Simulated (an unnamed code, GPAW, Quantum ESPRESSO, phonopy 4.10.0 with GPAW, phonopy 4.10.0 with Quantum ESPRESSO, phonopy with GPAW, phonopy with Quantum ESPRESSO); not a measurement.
## KCd (Pm-3m): converging finite-displacement phonons

Aim: how the phonons of KCd (Pm-3m) from displaced cells move with one setting.

Calculated with Quantum ESPRESSO 7.5; DFT LDA, plane waves, GBRV ultrasoft pseudopotentials (first level).

Most raw output is cut from this account.

The structure was built from a prototype and need not be the compound's stable phase.

## 1. The structure

The structure is cubic, space group Pm-3m (No. 221). Conventional cell: a = 4.470 Å, b = 4.470 Å, c = 4.470 Å, α = 90.00°, β = 90.00°, γ = 90.00°. Nearest to Cd lie 8 K at 3.87 Å. Nearest to K lie 8 Cd at 3.87 Å. Farther neighbours are not listed.

## 2. A probe with smearing

A cheap run with smearing and empty bands tells whether the crystal has a gap, which sets the smearing width and the k meshes later on.

This step: DFT PBEsol, scalar-relativistic, plane waves, PAW; PAW set soft_1 (unnamed code).

Contents of input.yaml:

```yaml
crystal:
  lattice:
    - [4.46975604, 0.0, 0.0]
    - [0.0, 4.46975604, 0.0]
    - [0.0, 0.0, 4.46975604]
  atoms:
    - { symbol: Cd, position: [0.0, 0.0, 0.0] }
    - { symbol: K, position: [0.5, 0.5, 0.5] }
kpoints:
  mp_grid: { grid: [4, 4, 4] }
hamiltonian:
  xc: pbesol
  pseudopotentials: { kind: paw, paw: { folder: soft_1 }, xc_functional: pbe }
scf:
  occupations: { method: gaussian, width: 0.1 }
output:
  forces: true
  stress: true
  eigenvalues: true
```

Command:

```bash
$ dft run input.yaml --threads 4 --pin off --max-ram 9216MiB --backend cpu --events-out ev --progress --plain --runs-dir out
```

The job ended after 0.24 s (4 threads of AMD EPYC 9B45 (Zen 5), shared host; peak memory 0.39 GiB; 0.59 s of CPU time).

Worked out from the results:

```
pressure          : -1.543 GPa
volume per atom   : 44.65 Å³
gap on the k-mesh : 0 eV
```

No gap opens on this mesh, so smearing is kept; the start stands at -1.5 GPa.

## 3. Relaxing the cell, Quantum ESPRESSO LDA

A level has its own equilibrium cell, which is sought here; levels that aren't relaxed below take the first one's cell. Plane waves with GBRV ultrasoft potentials: the basis doesn't move with the atoms and converges with the cutoff.

This step: DFT LDA, plane waves, GBRV ultrasoft pseudopotentials (Quantum ESPRESSO 7.5).

Contents of relax.py:

```python
import os
import numpy as np
from ase.io import read, write
from ase.calculators.espresso import Espresso, EspressoProfile
from ase.constraints import FixSymmetry
from ase.optimize import BFGS
from ase.filters import FrechetCellFilter

def calculator(label):
    return Espresso(profile=EspressoProfile(command='mpirun -n 4 pw.x -nk 4', pseudo_dir=os.path.abspath('pseudo')), directory=label,
                    pseudopotentials={'Cd': 'Cd.upf', 'K': 'K.upf'}, kpts=(10, 10, 10),
                    input_data=dict(ecutwfc=54.0, ecutrho=324.0, occupations='smearing', smearing='fd', degauss=0.00735, conv_thr=1e-10,
                                    mixing_beta=0.7, electron_maxstep=200, tprnfor=True, tstress=True))

atoms = read('POSCAR')
atoms.set_constraint(FixSymmetry(atoms, symprec=1e-3))
atoms.calc = calculator('relax')
opt = BFGS(FrechetCellFilter(atoms), trajectory='relax.traj')
if not opt.run(fmax=0.002, steps=80):
    raise RuntimeError('relaxation not converged')
print('cell', atoms.cell.cellpar().round(4), 'volume per atom', round(atoms.get_volume() / len(atoms), 4))
```

Contents of POSCAR:

```
Cd K 
 1.0000000000000000
     4.4697560400000000    0.0000000000000000    0.0000000000000000
     0.0000000000000000    4.4697560400000000    0.0000000000000000
     0.0000000000000000    0.0000000000000000    4.4697560400000000
 Cd  K  
   1   1
Direct
  0.0000000000000000  0.0000000000000000  0.0000000000000000
  0.5000000000000000  0.5000000000000000  0.5000000000000000
```

Command:

```bash
$ python relax.py
```

The steps of the relaxation:

| step | energy less that of the first step (eV) | volume (Å³) |
| --- | --- | --- |
| 1 | 0.0000 | 89.30 |
| 2 | -0.0166 | 88.00 |
| 3 | -0.1827 | 65.19 |
| 4 | -0.1809 | 64.60 |
| 5 | -0.1815 | 64.79 |

| conventional cell, symmetrised | before | after | change |
| --- | --- | --- | --- |
| a (Å) | 4.470 | 4.016 | -10.1 % |
| b (Å) | 4.470 | 4.016 | -10.1 % |
| c (Å) | 4.470 | 4.016 | -10.1 % |
| volume (Å³/atom) | 44.65 | 32.39 | -27.4 % |

The relaxed structure:

```
CELL_PARAMETERS angstrom
4.01635 0.00000 0.00000
0.00000 4.01635 0.00000
0.00000 0.00000 4.01635
ATOMIC_POSITIONS crystal
Cd 0.00000 0.00000 0.00000
K 0.50000 0.50000 0.50000
```

Numbers from this step:

| Property | Result |
| --- | --- |
| volume per atom | 32.39 Å³ |

The cutoff is raised for this step, since the stress converges more slowly than the forces and a low one would shrink the cell.

## 4. Forces on displaced atoms, Quantum ESPRESSO LDA (own cell)

At the zone centre all cells move alike, so single atoms of the unit cell are moved, by 0.02 Å along the few directions that symmetry leaves unlike. A plane-wave run of another program serves as the yardstick of the series.

Contents of forces.py:

```python
import os
import numpy as np
from ase.io import read, write
from ase.calculators.espresso import Espresso, EspressoProfile
from glob import glob

def calculator(label):
    return Espresso(profile=EspressoProfile(command='mpirun -n 4 pw.x -nk 4', pseudo_dir=os.path.abspath('pseudo')), directory=label,
                    pseudopotentials={'Cd': 'Cd.upf', 'K': 'K.upf'}, kpts=(10, 10, 10),
                    input_data=dict(ecutwfc=40.0, ecutrho=240.0, occupations='smearing', smearing='fd', degauss=0.00735, conv_thr=1e-10,
                                    mixing_beta=0.7, electron_maxstep=200, tprnfor=True, tstress=False))

forces = []
for name in sorted(glob('POSCAR-*')):
    atoms = read(name, format='vasp')
    atoms.calc = calculator(name.replace('POSCAR', 'disp'))
    forces.append(atoms.get_forces())
    print(name, 'energy', round(atoms.get_potential_energy(), 6), 'eV  largest force', round(float(abs(forces[-1]).max()), 5), 'eV/A', flush=True)
np.save('forces.npy', np.array(forces))
```

Contents of POSCAR:

```
Cd K 
 1.0000000000000000
     4.0163548999999987    0.0000000000000000    0.0000000000000000
     0.0000000000000000    4.0163548999999987    0.0000000000000000
     0.0000000000000000    0.0000000000000000    4.0163548999999987
 Cd  K  
   1   1
Direct
  0.0000000000000000  0.0000000000000000  0.0000000000000000
  0.5000000000000000  0.5000000000000000  0.5000000000000000
```

Contents of displace.py:

```python
import phonopy
from phonopy.interface.calculator import read_crystal_structure, write_supercells_with_displacements

cell, info = read_crystal_structure('POSCAR', interface_mode='vasp')
ph = phonopy.Phonopy(cell, supercell_matrix=[1, 1, 1], primitive_matrix='P')
ph.generate_displacements(distance=0.02)
write_supercells_with_displacements('vasp', ph.supercell, ph.supercells_with_displacements)
ph.save('phonopy_disp.yaml')
print(len(ph.supercells_with_displacements), 'displaced supercells of', len(ph.supercell), 'atoms')
```

Command:

```bash
$ python displace.py
$ python forces.py
```

The largest force component is 0.028 eV/Å. The forces are taken at 40 Ry, well under the cutoff of the relaxation, so they carry a larger basis error.

## 5. Force constants by phonopy, Quantum ESPRESSO LDA (own cell)

Forces over shifts give the constants, symmetry fills in the rest, and the drift of the forces is removed so that the acoustic modes vanish at Γ.

Contents of phonons.py:

```python
import numpy as np
import phonopy

ph = phonopy.load('phonopy_disp.yaml', produce_fc=False, is_nac=False)
f = np.load('forces.npy')
ph.forces = f - f.mean(axis=1, keepdims=True)
ph.produce_force_constants()
ph.symmetrize_force_constants()
ph.run_qpoints([[0, 0, 0]])
print('THz', np.round(ph.qpoints.frequencies[0], 3))
ph.set_irreps([0, 0, 0], degeneracy_tolerance=0.05)
ph.show_irreps()
```

Command:

```bash
$ python phonons.py
```

Numbers from this step:

| Quantity | Value |
| --- | --- |
| highest optical zone-centre mode (no LO-TO term) | 114.0 cm⁻¹ |
| lowest optical zone-centre mode | 114.0 cm⁻¹ |

No LO-TO term; unit eigenvectors of the mass-weighted matrix. The modes at Γ (shares of kinetic energy by element, %):

| mode | frequency (cm⁻¹) | symmetry | Cd % | K % |
| --- | --- | --- | --- | --- |
| 1 | 0.0 | T1u | 74 | 26 |
| 2 | 0.0 | T1u | 74 | 26 |
| 3 | 0.0 | T1u | 74 | 26 |
| 4 | 114.0 | T1u | 26 | 74 |
| 5 | 114.0 | T1u | 26 | 74 |
| 6 | 114.0 | T1u | 26 | 74 |

Displacements in mode 6 (114.0 cm⁻¹), the largest set to 1:
```
Cd1  0.00  0.00 -0.35
K2   0.00  0.00  1.00
```

The lowest optical mode at Γ lies at 114 cm⁻¹.

## 6. Forces on displaced atoms, k mesh 13×13×13

Forces are sums over the zone, so the k mesh is scanned at a fixed cell. Plane waves don't move with the atoms and converge with the cutoff; the PAW setups add fixed atomic parts.

This step: DFT LDA, scalar-relativistic, plane waves, GPAW PAW setups (GPAW 26.7.0).

Contents of forces.py:

```python
import os
import numpy as np
from ase.io import read, write
from gpaw import GPAW, PW, FermiDirac
from glob import glob
from ase.parallel import parprint, world

def calculator(label):
    return GPAW(mode=PW(500), xc='LDA', kpts={'size': (13, 13, 13), 'gamma': True}, occupations=FermiDirac(0.1),
                convergence={'forces': 1e-4, 'density': 1e-7}, maxiter=200, txt=label + '.txt')

forces = []
for name in sorted(glob('POSCAR-*')):
    atoms = read(name, format='vasp')
    atoms.calc = calculator(name.replace('POSCAR', 'disp'))
    forces.append(atoms.get_forces())
    parprint(name, 'energy', round(atoms.get_potential_energy(), 6), 'eV  largest force', round(float(abs(forces[-1]).max()), 5), 'eV/A', flush=True)
if world.rank == 0:
    np.save('forces.npy', np.array(forces))
```

POSCAR is that of step 4.

displace.py is that of step 4.

Command:

```bash
$ python displace.py
$ mpirun -n 4 gpaw python forces.py
```

The largest force component is 0.028 eV/Å.

## 7. From forces to phonons, k mesh 13×13×13

phonons.py is that of step 5.

Command:

```bash
$ python phonons.py
```

The highest optical mode goes from 114.0 cm⁻¹ in the first run to 113.6 cm⁻¹ in the same cell.

## 8. Side by side: Quantum ESPRESSO LDA GBRV ultrasoft 40 (own cell) and GPAW LDA 500, k 13x13x13

Modes are matched by rank at each shared wavevector, so modes of unlike symmetry can be paired where their order differs.

Worked out from the results:

| Quantity | Value |
| --- | --- |
| root-mean-square difference | 0.43 cm⁻¹ |
| largest difference | 0.43 cm⁻¹ |

Mode numbers are those of the first run; the acoustic modes at Γ are left out. Frequencies side by side, by row:

| q (reciprocal lattice) | mode | Quantum ESPRESSO LDA GBRV ultrasoft 40 (own cell) (cm⁻¹) | GPAW LDA 500, k 13x13x13 (cm⁻¹) |
| --- | --- | --- | --- |
| 0 0 0 | 4 | 114 | 113.6 |
| 0 0 0 | 5 | 114 | 113.6 |
| 0 0 0 | 6 | 114 | 113.6 |

The largest difference on the solved modes is 0.43 cm⁻¹, 0.38 % of the first level's highest frequency.

## 9. Forces on displaced atoms, k mesh 3×3×3

forces.py: that of step 6 with these lines changed.

```diff
@@ -8,3 +8,3 @@
 def calculator(label):
-    return GPAW(mode=PW(500), xc='LDA', kpts={'size': (13, 13, 13), 'gamma': True}, occupations=FermiDirac(0.1),
+    return GPAW(mode=PW(500), xc='LDA', kpts={'size': (3, 3, 3), 'gamma': True}, occupations=FermiDirac(0.1),
                 convergence={'forces': 1e-4, 'density': 1e-7}, maxiter=200, txt=label + '.txt')
```

POSCAR is that of step 6.

displace.py is that of step 6.

Command:

```bash
$ python displace.py
$ mpirun -n 4 gpaw python forces.py
```

The largest force component is 0.027 eV/Å.

## 10. From forces to phonons, k mesh 3×3×3

phonons.py is that of step 7.

Command:

```bash
$ python phonons.py
```

The highest optical mode goes from 114.0 cm⁻¹ in the first run to 111.7 cm⁻¹ in the same cell.

## 11. Side by side: Quantum ESPRESSO LDA GBRV ultrasoft 40 (own cell) and GPAW LDA 500, k 3x3x3

Modes are paired by rank here, not by symmetry.

Numbers from this step:

```
root-mean-square difference : 2.3 cm⁻¹
largest difference          : 2.3 cm⁻¹
```

Mode numbers are those of the first run; the acoustic modes at Γ are left out. Frequencies side by side, by row:

| q (reciprocal lattice) | mode | Quantum ESPRESSO LDA GBRV ultrasoft 40 (own cell) (cm⁻¹) | GPAW LDA 500, k 3x3x3 (cm⁻¹) |
| --- | --- | --- | --- |
| 0 0 0 | 4 | 114 | 111.7 |
| 0 0 0 | 5 | 114 | 111.7 |
| 0 0 0 | 6 | 114 | 111.7 |

The largest difference on the solved modes is 2.3 cm⁻¹, 2.0 % of the first level's highest frequency.

## 12. Displaced cells, k mesh 5×5×5

forces.py: that of step 9 with these lines changed.

```diff
@@ -8,3 +8,3 @@
 def calculator(label):
-    return GPAW(mode=PW(500), xc='LDA', kpts={'size': (3, 3, 3), 'gamma': True}, occupations=FermiDirac(0.1),
+    return GPAW(mode=PW(500), xc='LDA', kpts={'size': (5, 5, 5), 'gamma': True}, occupations=FermiDirac(0.1),
                 convergence={'forces': 1e-4, 'density': 1e-7}, maxiter=200, txt=label + '.txt')
```

POSCAR is that of step 9.

displace.py is that of step 9.

Command:

```bash
$ python displace.py
$ mpirun -n 4 gpaw python forces.py
```

The largest force component is 0.028 eV/Å.

## 13. From forces to phonons, k mesh 5×5×5

phonons.py is that of step 10.

Command:

```bash
$ python phonons.py
```

The highest optical mode goes from 114.0 cm⁻¹ in the first run to 113.9 cm⁻¹ in the same cell.

## 14. The two compared: Quantum ESPRESSO LDA GBRV ultrasoft 40 (own cell) and GPAW LDA 500, k 5x5x5

Numbers from this step:

```
root-mean-square difference : 0.1 cm⁻¹
largest difference          : 0.1 cm⁻¹
```

Mode numbers are those of the first run; the acoustic modes at Γ are left out. Frequencies side by side, by row:

| q (reciprocal lattice) | mode | Quantum ESPRESSO LDA GBRV ultrasoft 40 (own cell) (cm⁻¹) | GPAW LDA 500, k 5x5x5 (cm⁻¹) |
| --- | --- | --- | --- |
| 0 0 0 | 4 | 114 | 113.9 |
| 0 0 0 | 5 | 114 | 113.9 |
| 0 0 0 | 6 | 114 | 113.9 |

The largest difference on the solved modes is 0.10 cm⁻¹, 0.088 % of the first level's highest frequency.

## 15. Displaced cells, k mesh 8×8×8

forces.py: that of step 12 with these lines changed.

```diff
@@ -8,3 +8,3 @@
 def calculator(label):
-    return GPAW(mode=PW(500), xc='LDA', kpts={'size': (5, 5, 5), 'gamma': True}, occupations=FermiDirac(0.1),
+    return GPAW(mode=PW(500), xc='LDA', kpts={'size': (8, 8, 8), 'gamma': True}, occupations=FermiDirac(0.1),
                 convergence={'forces': 1e-4, 'density': 1e-7}, maxiter=200, txt=label + '.txt')
```

POSCAR is that of step 12.

displace.py is that of step 12.

Command:

```bash
$ python displace.py
$ mpirun -n 4 gpaw python forces.py
```

The largest force component is 0.028 eV/Å.

## 16. From forces to phonons, k mesh 8×8×8

phonons.py is that of step 13.

Command:

```bash
$ python phonons.py
```

The highest optical mode goes from 114.0 cm⁻¹ in the first run to 113.8 cm⁻¹ in the same cell.

## 17. Side by side: Quantum ESPRESSO LDA GBRV ultrasoft 40 (own cell) and GPAW LDA 500, k 8x8x8

Worked out from the results:

```yaml
root_mean_square_difference: 0.18 cm⁻¹
largest_difference: 0.18 cm⁻¹
```

Mode numbers are those of the first run; the acoustic modes at Γ are left out. Frequencies side by side, by row:

| q (reciprocal lattice) | mode | Quantum ESPRESSO LDA GBRV ultrasoft 40 (own cell) (cm⁻¹) | GPAW LDA 500, k 8x8x8 (cm⁻¹) |
| --- | --- | --- | --- |
| 0 0 0 | 4 | 114 | 113.8 |
| 0 0 0 | 5 | 114 | 113.8 |
| 0 0 0 | 6 | 114 | 113.8 |

The largest difference on the solved modes is 0.18 cm⁻¹, 0.16 % of the first level's highest frequency.

## 18. Displaced cells, k mesh 10×10×10

forces.py: that of step 15 with these lines changed.

```diff
@@ -8,3 +8,3 @@
 def calculator(label):
-    return GPAW(mode=PW(500), xc='LDA', kpts={'size': (8, 8, 8), 'gamma': True}, occupations=FermiDirac(0.1),
+    return GPAW(mode=PW(500), xc='LDA', kpts={'size': (10, 10, 10), 'gamma': True}, occupations=FermiDirac(0.1),
                 convergence={'forces': 1e-4, 'density': 1e-7}, maxiter=200, txt=label + '.txt')
```

POSCAR is that of step 15.

displace.py is that of step 15.

Command:

```bash
$ python displace.py
$ mpirun -n 4 gpaw python forces.py
```

The largest force component is 0.028 eV/Å.

## 19. Force constants by phonopy, k mesh 10×10×10

phonons.py is that of step 16.

Command:

```bash
$ python phonons.py
```

The highest optical mode goes from 114.0 cm⁻¹ in the first run to 113.7 cm⁻¹ in the same cell.

## 20. The two compared: Quantum ESPRESSO LDA GBRV ultrasoft 40 (own cell) and GPAW LDA 500, k 10x10x10

Worked out from the results:

```
root-mean-square difference : 0.3 cm⁻¹
largest difference          : 0.3 cm⁻¹
```

Mode numbers are those of the first run; the acoustic modes at Γ are left out. Frequencies side by side, by row:

| q (reciprocal lattice) | mode | Quantum ESPRESSO LDA GBRV ultrasoft 40 (own cell) (cm⁻¹) | GPAW LDA 500, k 10x10x10 (cm⁻¹) |
| --- | --- | --- | --- |
| 0 0 0 | 4 | 114 | 113.7 |
| 0 0 0 | 5 | 114 | 113.7 |
| 0 0 0 | 6 | 114 | 113.7 |

The largest difference on the solved modes is 0.30 cm⁻¹, 0.26 % of the first level's highest frequency.

## 21. All levels side by side

Results are set side by side.

Optical modes at the zone centre, no LO-TO term. Levels:

| level | volume (Å³/atom) | highest (cm⁻¹) | median (cm⁻¹) | lowest optical (cm⁻¹) | imaginary modes |
| --- | --- | --- | --- | --- | --- |
| Quantum ESPRESSO LDA GBRV ultrasoft 40 (own cell) | 32.39 | 114 | 114 | 114 | 0 |
| GPAW LDA 500, k 13x13x13 | 32.39 | 113.6 | 113.6 | 113.6 | 0 |
| GPAW LDA 500, k 3x3x3 | 32.39 | 111.7 | 111.7 | 111.7 | 0 |
| GPAW LDA 500, k 5x5x5 | 32.39 | 113.9 | 113.9 | 113.9 | 0 |
| GPAW LDA 500, k 8x8x8 | 32.39 | 113.8 | 113.8 | 113.8 | 0 |
| GPAW LDA 500, k 10x10x10 | 32.39 | 113.7 | 113.7 | 113.7 | 0 |

The highest mode spans 111.7 to 114.0 cm⁻¹ over the rows.

## 22. Summary of results

| Property | Result |
| --- | --- |
| space group after relaxation | Pm-3m |
| highest and lowest optical mode, Quantum ESPRESSO LDA GBRV ultrasoft 40 (own cell) | 114 and 114 cm⁻¹ |
| highest and lowest optical mode, GPAW LDA 500, k 13x13x13 | 114 and 114 cm⁻¹ |
| highest and lowest optical mode, GPAW LDA 500, k 3x3x3 | 112 and 112 cm⁻¹ |
| highest and lowest optical mode, GPAW LDA 500, k 5x5x5 | 114 and 114 cm⁻¹ |
| highest and lowest optical mode, GPAW LDA 500, k 8x8x8 | 114 and 114 cm⁻¹ |
| highest and lowest optical mode, GPAW LDA 500, k 10x10x10 | 114 and 114 cm⁻¹ |
| highest optical zone-centre mode (no LO-TO term) (first level) | 114.0 cm⁻¹ |

Beside k 13x13x13, k 5x5x5, k 8x8x8 and k 10x10x10 hold all modes within the tolerance of 1 cm⁻¹, while k 3x3x3 moves one by 1.9 cm⁻¹. Against the plane-wave reference k 13x13x13 misses by 0.38 % of its highest frequency (root mean square), an offset that the series doesn't resolve (program, basis, potentials); k 5x5x5 comes nearer, at 0.088 %. With Quantum ESPRESSO LDA the optical modes of KCd at the zone centre lie at 114 cm⁻¹, so it is stable at Γ. No row of the table has an imaginary mode at the zone centre; other wavevectors were not solved. All members share one cell. These are harmonic frequencies at zero temperature: anharmonic shifts and linewidths and thermal expansion are left out. In a metal the frequencies hang on the k mesh and the smearing, most of all near Kohn anomalies. The runs are without spin polarisation, although the cell has an odd electron count or an open d or f shell, so a magnetic state was not tested. The unnamed code's run uses PAW files made for PBE under another functional. The structure is a hypothetical one, built on a prototype. The electrons are smeared by 0.1 eV in the forces, which acts like an electron temperature; in a metal or semimetal, modes can move by several per cent with it and with the k mesh.

[Host names and launcher messages were left out of these logs when they were recorded.]

[Logs are printed without paths, hosts, clocks, repeated set-up lines and the standing remarks that a program may print on its own settings, such as how far it seeks lower states.]

[Hosts, paths, dates, database ids (printed as entryN), source tags and the programs' standing remarks are cut or masked in the printed files.]
